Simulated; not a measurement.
# O2 on Al(100), hollow start, 2x2 cell: photoemission fingerprints, part 4 of 5

What would XPS and UPS show for O2 on Al(100), hollow start, 2x2 cell?

DFT, PBE, plane-wave PAW, default files, scalar-relativistic.

So far, work function, upper face (eV): step 2 (the clean face) 4.27; step 3 (spin polarised, 22 atoms) 5.26.

In doubt: the core-hole state may not be the lowest (step 5), which bears on core levels.

**4. Bands by layer (continued)**

The intensity has structure finer than the step of the table below, so its rows give means over 1 eV, whole bins alone (the curve runs from -20.6 to 1.38 eV). Peaks (eV: height): O K -5.4: 77.4, -3.5: 99.8, -1.9: 80.1; O K, E along x -1.9: 176; O K, E along y -5.5: 176; O K, E along z -3.6: 177; Al K-beta -0.8: 99.9.

Shapes are the site's partial DOS without matrix elements, which overweights lines from ligand s bands. Table of intensity by emission energy less the core level's binding energy, zero at the Fermi level; means over each step; 7 of 9 lines; values in % of the unpolarised maximum:

```tsv
emission energy less the core level's binding energy (eV)	O K	O K, E along x	O K, E along y	O K, E along z	Al K-beta	Al K-beta, E along x	Al K-beta, E along y
-20	0.243	0.0881	0.136	0.506	1.33	0.495	2.48
-19	0.735	0.134	0.158	1.91	3.82	0.922	7.75
-18	0.779	0.149	0.185	2.00	3.85	1.02	7.72
-17	0.305	0.127	0.220	0.570	1.54	0.730	2.66
-16	0.239	0.140	0.265	0.311	1.05	0.762	1.49
-15	0.252	0.163	0.328	0.265	1.06	0.920	1.28
-14	0.295	0.195	0.415	0.274	1.26	1.19	1.40
-13	0.366	0.239	0.545	0.315	1.70	1.68	1.81
-12	0.481	0.301	0.751	0.390	2.72	2.71	2.80
-11	0.685	0.393	1.13	0.535	6.42	6.37	6.46
-10	1.16	0.543	2.06	0.888	17.0	17.1	17.3
-9	2.47	0.825	4.99	1.60	30.1	30.8	31.0
-8	6.20	1.46	13.9	3.27	42.5	43.2	42.5
-7	19.8	3.41	49.0	7.04	51.9	54.9	52.1
-6	55.6	13.1	137	16.7	62.7	66.1	59.5
-5	68.2	48.9	109	46.2	72.5	77.4	71.2
-4	85.0	80.6	38.0	136	78.0	79.0	87.6
-3	80.1	98.2	18.8	123	84.1	89.7	92.7
-2	68.9	139	13.6	53.8	92.0	96.3	93.6
-1	24.5	34.3	11.2	28.0	98.5	99.9	86.2
0	7.44	9.05	4.35	8.45	49.1	46.5	42.8
```

Window up to 3.1 eV. Shell moments, by row:

```tsv
element	shell	occupied states an atom	centre of occupied part (eV)	rms width of occupied part (eV)	centre up to the window's top (eV)	rms width up to the window's top (eV)
O	2s	1.687	-17.35	3.805	-16.77	4.981
O	2p	5.091	-3.957	1.9	-3.635	2.254
Al	3s	0.9419	-4.876	3.301	-3	4.059
Al	3p	1.93	-4.264	3.197	-2.327	3.836
```

The spectra weight each projected shell by its atomic cross section (Dirac–Hartree–Slater) and angular factor, for unpolarised light with the analyser at 90° from the beam. Broadening, on top of any smearing of the DOS itself: a Gaussian of 0.45 eV and a Lorentzian of 0.05 eV plus 0.05 times the binding energy (full widths), Fermi edge at 77 K. Each atom is damped by exp[−depth/(λ cos θ)], θ = 45° from the normal, λ from the universal curve. Curves are cut 10 eV under the photon energy, above any shell that the free atom's threshold puts out of reach, or at the lower edge of the window: 11.2 eV at 21.2 eV, 20.6 eV at 150 eV, 20.6 eV at 1486.7 eV and 20.6 eV at 8047.8 eV. Dipole terms alone, which is rough above 3 keV; no background, satellites or final-state effects.

How the area divides among the shells (%):

```tsv
shell	21.2 eV	150 eV	1486.7 eV	8047.8 eV
O 2s	0.0	26.4	34.1	25.3
O 2p	90.4	48.8	5.2	0.7
Al 3s	6.0	11.0	50.9	71.6
Al 3p	3.5	13.8	9.8	2.5
```

Regions along c: top from 14.7 to 20.6 Å, middle from 10.1 to 14.0 Å, bottom from 3.5 to 9.9 Å.

States with weight above 0.08 nearest the zero at Γ of the zone, within the window kept, -8.0 to 3.3 eV (levels that the program groups as degenerate share a row):

```tsv
E (eV)	weight, total	weight, top	weight, middle	weight, bottom	spin
-1.84	0.86	0.18	0.25	0.32	down
-1.84	0.86	0.18	0.25	0.32	up
-1.76	0.52	0.52	0.00	0.00	down
-1.76	0.52	0.52	0.00	0.00	up
-0.63	0.17	0.15	0.01	0.00	down
-0.63	0.17	0.15	0.01	0.00	up
1.23	0.92	0.17	0.27	0.42	down
1.23	0.92	0.17	0.27	0.42	up
1.72	0.08	0.08	0.00	0.00	down
1.72	0.08	0.08	0.00	0.00	up
```

The largest force component on a free atom is 0.052 eV/Å, a little over the usual target of 0.03 eV/Å. The starting moments died away, so the state found is non-magnetic. At the Fermi level the DOS is 8.37 states/eV a cell, and on the broadened curves Al 3p holds 66 % of the total there.

**5. Core levels by total-energy differences**

XPS shifts tell sites apart. Each chosen atom gets a core hole in a self-consistent pass of its own.

The input, input.yaml:

```yaml
crystal:
  lattice:
    - [5.713422792, 0.0, 0.0]
    - [0.0, 5.713422792, 0.0]
    - [0.0, 0.0, 24.43]
  atoms:
    - { symbol: O, position: [-0.0001817519, 0.25, 0.6803926663], spin: 1.0 }
    - { symbol: O_h, position: [0.4997974772, 0.25, 0.6803982377], spin: 1.0 }
    - { symbol: Al, position: [2.97835e-05, -0.010436509, 0.6439335959] }
    - { symbol: Al_h, position: [0.500011692, -0.0104111555, 0.6439268499] }
    - { symbol: Al_h, position: [2.97835e-05, 0.510436509, 0.6439335959] }
    - { symbol: Al, position: [0.500011692, 0.5104111555, 0.6439268499] }
    - { symbol: Al, position: [0.2499835082, 0.25, 0.5537680833] }
    - { symbol: Al, position: [0.7499833205, 0.25, 0.5537818022] }
    - { symbol: Al, position: [0.2500034365, 0.75, 0.5582918305] }
    - { symbol: Al, position: [0.7500127922, 0.75, 0.5582953269] }
    - { symbol: Al_h, position: [0.0, 0.0, 0.472370037] }
    - { symbol: Al, position: [0.5, 0.0, 0.472370037] }
    - { symbol: Al, position: [0.0, 0.5, 0.472370037] }
    - { symbol: Al, position: [0.5, 0.5, 0.472370037] }
    - { symbol: Al, position: [0.25, 0.25, 0.389684814] }
    - { symbol: Al, position: [0.75, 0.25, 0.389684814] }
    - { symbol: Al, position: [0.25, 0.75, 0.389684814] }
    - { symbol: Al, position: [0.75, 0.75, 0.389684814] }
    - { symbol: Al, position: [0.0, 0.0, 0.306999591] }
    - { symbol: Al, position: [0.5, 0.0, 0.306999591] }
    - { symbol: Al, position: [0.0, 0.5, 0.306999591] }
    - { symbol: Al, position: [0.5, 0.5, 0.306999591] }
magnetization:
  spin_polarized: true
kpoints:
  mp_grid: { grid: [8, 8, 1] }
scf:
  occupations: { method: fermi_dirac, width: 0.05 }
  n_extra_bands: 17
hamiltonian:
  xc: pbe
  pseudopotentials: { kind: paw }
output:
  forces: true
  write_potential: true
  volumetric_format: []
  core_levels: { shells: { O_h: "1s", Al_h: "2p" }, counted_from: fermi_level }
efield:
  axis: 3
  dipole_correction: true
```

Launch:

```
dft run input.yaml --threads 4 --pin off --max-ram 12288MiB --backend cpu --events-out ev --progress --plain --runs-dir out
```

Numbers of over 12 decimals in the logs are rounded to 6 here.

Log:

```text
[...]
Crystal: 22 atoms, lattice volume = 797.473 Å³
Basis set: ecut = 420 eV, 15637 PW (Γ), exchange–correlation on 80×80×360 points (8 copies of the dense FFT grid, shifted against one another)
Bands: 53, of which v1, the nominal top of the filled ones, is band 36 counted from 1 (35 counted from 0)
Symmetry: 1 space group operations
k-points: 34 of 64 (time reversal used)
[...]
Starting moments: Σ|m| = 2 μB on 2 of 22 sites
[...]
SCF iter   1: F=—  HF=-11889.538995 eV  |F-HF|=—  |Δ(HF+E_count)|=         —  Δρ=3.62e-2 (↑1.27e-2 ↓3.62e-2)  dr2=3.47e1  dr2_m=1.39e0  M=0.131 μB ∫|m|=0.372 μB  β_m=0.30  ethr=3.10e-3  p=0.000 e·Å  D=1.19e-7 V/Å  ΔV_dip=-0.00 eV  dr2_dipole=6.27e0  V_vac-E_F(+/−)=6.69/6.69 eV  ⟨swp⟩=8.8  Hψ=20985  notcnv=0  defer=30
[...]
SCF iter  15: F=-11883.030240 eV  HF=-11883.030240 eV  |F-HF|=6.18e-11  |Δ(HF+E_count)|=   1.44e-9  Δρ=4.85e-8 (↑4.85e-8 ↓4.39e-8)  dr2=4.81e-11  dr2_m=1.25e-11  M=0.000 μB ∫|m|=0.000 μB  ethr=1.00e-12  p=-0.178 e·Å  D=-4.04e-2 V/Å  ΔV_dip=0.99 eV  dr2_dipole=8.27e-14  V_vac-E_F(+/−)=5.27/4.28 eV  ⟨swp⟩=6.2  Hψ=20603  notcnv=0
SCF 1 converged in 15 iterations: F = -11883.030240 eV  dr2 = 4.81e-11
[...]
── core hole 1/4: 1s of O_h 1 ──
── 1s of O_h 1: 528.260 eV over the cell without the hole, in 11 iterations ──
── core hole 2/4: 2p of Al_h 3 ──
── 2p of Al_h 3: 72.916 eV over the cell without the hole, in 10 iterations ──
── core hole 3/4: 2p of Al_h 4 ──
── 2p of Al_h 4: 72.916 eV over the cell without the hole, in 10 iterations ──
── core hole 4/4: 2p of Al_h 10 ──
── 2p of Al_h 10: 72.950 eV over the cell without the hole, in 9 iterations ──
SCF converged after 15 iterations
Magnetization: 0.0000 μB (36.0000 up, 36.0000 down)
Absolute magnetization: 0.0000 μB (∫|ρ↑−ρ↓|, with the PAW one-centre terms)
[...]
Per-site moments (μB) at R_I (Å): [(-3.5876198754299743e-7, 0.715356), (-3.587796244397588e-7, 0.715368), (1.1127422518101102e-7, 0.715356), (1.1121428343612812e-7, 0.715368), (1.1130394059404278e-7, 0.715356), (1.1128975516222692e-7, 0.715368), (4.8667440467573387e-8, 1.169238), (4.9096092226025826e-8, 1.169334), (2.4679301686661903e-7, 1.178371), (2.4675967448910615e-7, 1.178371), (1.3400470537098537e-7, 1.169238), [...]
Free energy (F): -11883.030240 eV
[...]
Internal energy: -11882.957987 eV  (E = F + TS)
E sigma→0 (E₀):  -11882.994113 eV
Entropy (-TS):   -0.072252 eV (-3.284 meV/atom)
Fermi energy:    0.734580 eV
Dipole field:    D = -0.040403 V/Å  (p = -0.178062 e·Å, saw-weighted, corrected)
Work function:   Φ+ = 5.2683 eV   Φ− = 4.2813 eV
[...]
--- Forces (eV/Å), atoms counted from 1 ---
  atom   1  O       -0.00023076     0.00000000    -0.02996981
  atom   2  O_h      0.00042582     0.00000003    -0.03054484
  atom   3  Al      -0.00020792     0.04406380     0.05163624
  atom   4  Al_h     0.00016777     0.04380524     0.05194188
  atom   5  Al_h    -0.00020792    -0.04406380     0.05163624
  atom   6  Al       0.00016777    -0.04380525     0.05194188
  atom   7  Al       0.00000028     0.00000000     0.04385741
  atom   8  Al       0.00000909     0.00000001     0.04250461
  atom   9  Al       0.00001102    -0.00000000    -0.03839590
  atom  10  Al      -0.00005917    -0.00000001    -0.03854339
  atom  11  Al_h    -0.00027330    -0.11042837     0.00078217
  atom  12  Al       0.00013377    -0.11038538     0.00084183
  atom  13  Al      -0.00027330     0.11042837     0.00078218
  atom  14  Al       0.00013378     0.11038538     0.00084185
  atom  15  Al       0.00006648    -0.00000002     0.10000410
  atom  16  Al       0.00007111    -0.00000001     0.10001298
  atom  17  Al      -0.00002203     0.00000002     0.11619032
  atom  18  Al       0.00004051     0.00000001     0.11617042
  atom  19  Al       0.00000625    -0.03112848    -0.14792538
  atom  20  Al       0.00001726    -0.03112361    -0.14791650
  atom  21  Al       0.00000624     0.03112848    -0.14792538
  atom  22  Al       0.00001727     0.03112361    -0.14791651
  max |Σ_I F_I| component: 6.42e-6 eV/Å
--- Band table (eV; the first three rows and the last of 68) ---
  k-point 0 ↑: bands = [... 32 lower, -0.5181, -0.4612, -0.3871, 0.1015, 0.3915, 0.4164, 0.7309, 0.7914, ... 13 higher]
  k-point 1 ↑: bands = [... 32 lower, -0.7496, -0.0568, 0.1357, 0.2835, 0.5271, 0.6573, 0.9512, 0.9678, ... 13 higher]
  k-point 2 ↑: bands = [... 32 lower, -0.4140, -0.2532, -0.0157, 0.3417, 1.0685, 1.1294, 1.3051, 1.3814, ... 13 higher]
  k-point 33 ↓: bands = [... 32 lower, 0.8519, 0.8523, 1.1206, 1.1207, 1.3191, 1.3193, 1.6971, 1.6972, ... 13 higher]
--- Core levels from the Fermi level (as output.core_levels.counted_from types it; a hole's nearest image at 5.7 Å) ---
  atom         alike  shell      binding/eV   shift/eV difference/eV images/eV   SCF
  O_h 1            1     1s         528.260     +0.000       528.260         –    11
  Al_h 3           1     2p          72.916     +0.000        72.916         –    10
  Al_h 4           1     2p          72.916     +0.000        72.916         –    10
  Al_h 10          1     2p          72.950     +0.034        72.950         –     9
  the dataset of O_h with a 1s hole: scattering error 0.001 eV (0.001 eV in the local channel); free atom: scalar-relativistic, large and small components
  the dataset of Al_h with a 2p hole: scattering error 0.001 eV (0.004 eV in the local channel); free atom: scalar-relativistic, large and small components
  the two lines of Al_h's 2p: 2p1/2 +0.276 eV and 2p3/2 -0.138 eV off its levels, 1 : 2 in strength
  O_h 1 1s: seeded_moment_not_kept, stability_check_not_made
  Al_h 3 2p: seeded_moment_not_kept, stability_check_not_made
  Al_h 4 2p: seeded_moment_not_kept, stability_check_not_made
  Al_h 10 2p: seeded_moment_not_kept, stability_check_not_made
```

Run time: 6.5 min. Hardware: 4 threads of Intel Xeon 6975P-C (Granite Rapids), shared host; peak memory 3 GiB; 25 min of CPU time.

Numbers from this step:

| Property | Result |
| --- | --- |
| symmetry operations | 1 |

Levels are total-energy differences with one electron taken from the core. The electron goes to the Fermi level, so the difference is a binding energy from E_F. The hole's nearest image is 5.7 Å away.

```tsv
atom	region	shell	level (eV)	shift (eV)	potential at nucleus, shift (V)	j lines (eV)	doubts
O2	adsorbate	1s	528.26	-	+0.00	-	seeded moment not kept, stability check not made
Al4	layer 1	2p	72.92	-0.03	-0.13	73.19 / 72.78	seeded moment not kept, stability check not made
Al5	layer 1	2p	72.92	-0.03	-0.13	73.19 / 72.78	seeded moment not kept, stability check not made
Al11	layer 3	2p	72.95	+0.00	+0.00	73.23 / 72.81	seeded moment not kept, stability check not made
```

Levels of p, d and f shells are means over their two j lines, weighted by degeneracy; the splitting comes from the atom's own solve. Shifts count from the last listed atom of each element. A higher potential at the nucleus binds core electrons more tightly, so that column is a rough initial-state shift.

The Al 2p lines of the listed atoms alone (other atoms of the cell aren't counted), as Gaussians 0.5 eV wide, no depth weighting. Table of intensity by Al 2p level; read off at these points:

```tsv
Al 2p level (eV)	intensity (%)
71.80	0.00190
71.90	0.0151
72.00	0.0958
72.10	0.489
72.20	2.00
72.30	6.59
72.40	17.4
72.50	36.8
72.60	62.8
72.70	87.0
72.80	99.3
72.84	99.9
72.90	96.8
73.00	85.3
73.10	72.4
73.20	60.2
73.30	46.6
73.40	31.5
73.50	17.8
73.60	8.18
73.70	3.04
73.80	0.912
73.90	0.219
74.00	0.0424
74.10	0.00657
```

No moment survives the cycle: this start ends non-magnetic.

(Continued in part 5 of 5.)

[Logs are printed without paths, hosts, clocks, repeated set-up lines and the standing remarks that a program may print on its own settings, such as how far it seeks lower states.]

[Hosts, paths, dates, database ids (printed as entryN), source tags and the programs' standing remarks are cut or masked in the printed files.]

[Maps of the electrostatic potential energy from the program leave out the sawtooth potential of an applied field or a dipole correction, so their vacuum need not be flat; work functions include it.]
